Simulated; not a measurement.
## VSe2 monolayer (1T): vibrational entropy S against temperature, fitted and tested on a withheld row

System: VSe2 monolayer (1T), 1 V and 2 Se in the cell. Cell as run: a = 3.263, b = 3.263, c = 29.927 Å, angles 90.0, 90.0, 120.0°, 3 atoms. From the study “VSe2 monolayer (1T): from the cell to its phonons”.

Method: DFT PBEsol, scalar-relativistic, plane waves, PAW. Settings shared by all rows: cutoff 420 eV, 20×20×1 k-mesh, 4×4×1 q-mesh, Gaussian occupations, smearing width 0.15 eV, collinear spin, starting moments 0.38 0 0 μB. The run is spin-polarised, with a total moment of 0.37 μB a cell (absolute 0.48). Values taken over the cell's volume include its vacuum. The program's warnings: eigensolver not converged and symmetry narrowed by fft grid. The ferromagnetic order comes from parallel starting moments and need not be the ground state. In a sheet or slab the interpolated bending branch near Γ is rough, since the rotational sum rule isn't imposed. A phonon run warned that its eigensolver left some bands unconverged in a pass. The starting cell was built on a prototype and not taken from a measurement. These are harmonic frequencies at zero temperature: anharmonic shifts, linewidths and thermal expansion are left out.

Harmonic thermodynamic functions per atom, from the density of states. Interpolated from a 4×4×1 q mesh.

Computed values, one withheld:

| temperature (K) | vibrational entropy S (J/mol-atom/K) |
| --- | --- |
| 0 | 0.00 |
| 100 | 12.32 |
| 200 | 25.47 |
| 300 | 34.64 |
| 400 | 41.46 |
| 500 | 46.86 |
| 600 | 51.32 |
| 700 | ? |
| 800 | 58.40 |
| 900 | 61.31 |
| 1000 | 63.92 |

Q: What vibrational entropy S should the row at temperature = 700 K hold? Fit a suitable law to the other rows.

**Law.** At high temperature the harmonic entropy is S = 3R [ln(T/θ₀) + 1] + b/T², with kθ₀ the geometric mean of ħω, so S − 3R ln T is a straight line in 1/T² (3R = 24.943 J/(mol K), T in K). Only rows from 300 K up are used. In symbols, S − 3R ln T = c0 + c1 (10⁴/T²), with vibrational entropy S in J/mol-atom/K.

**Fit.** Least squares on 7 rows: the means are 0.0399084 for 10⁴/T² and -108.157 for S − 3R ln T; the sums about the means are Sxx = 0.00797109 and Sxy = 0.0591083. So c1 = Sxy/Sxx = 7.4153 and c0 = -108.157 − c1 × 0.0399084 = -108.453.

| temperature (K) | 10⁴/T² | S − 3R ln T | computed | fit | computed − fit |
| --- | --- | --- | --- | --- | --- |
| 300 | 0.11111 | -107.6317 | 34.64 | 34.643 | -0.003 |
| 400 | 0.0625 | -107.9875 | 41.46 | 41.458 | 0.002 |
| 500 | 0.04 | -108.1535 | 46.86 | 46.857 | 0.003 |
| 600 | 0.027778 | -108.2412 | 51.32 | 51.314 | 0.006 |
| 800 | 0.015625 | -108.3369 | 58.40 | 58.400 | 0.000 |
| 900 | 0.012346 | -108.3649 | 61.31 | 61.313 | -0.003 |
| 1000 | 0.01 | -108.3829 | 63.92 | 63.924 | -0.004 |

The intercept is 3R (1 − ln θ₀), so θ₀ = exp(1 − c0/3R) = 210 K, or 146 cm⁻¹.

**Prediction.** At temperature = 700 K, 10⁴/T² = 0.020408, the fit gives S − 3R ln T = -108.3017, so the law predicts 55.105 J/mol-atom/K. The computed value is 55.10 J/mol-atom/K, within one unit of its last digit of the prediction. The row lies between fitted rows, so this is an interpolation.

Cost of the run (DFPT phonons, PBEsol, spin-polarised, VSe2, 3 atoms, k-mesh 20×20×1, cutoff 420 eV, q-mesh 4×4×1): 16 min of wall time on 8 threads of Arm Neoverse V2, shared host.

[Hosts, paths, dates, database ids (printed as entryN), source tags and the programs' standing remarks are cut or masked in the printed files.]
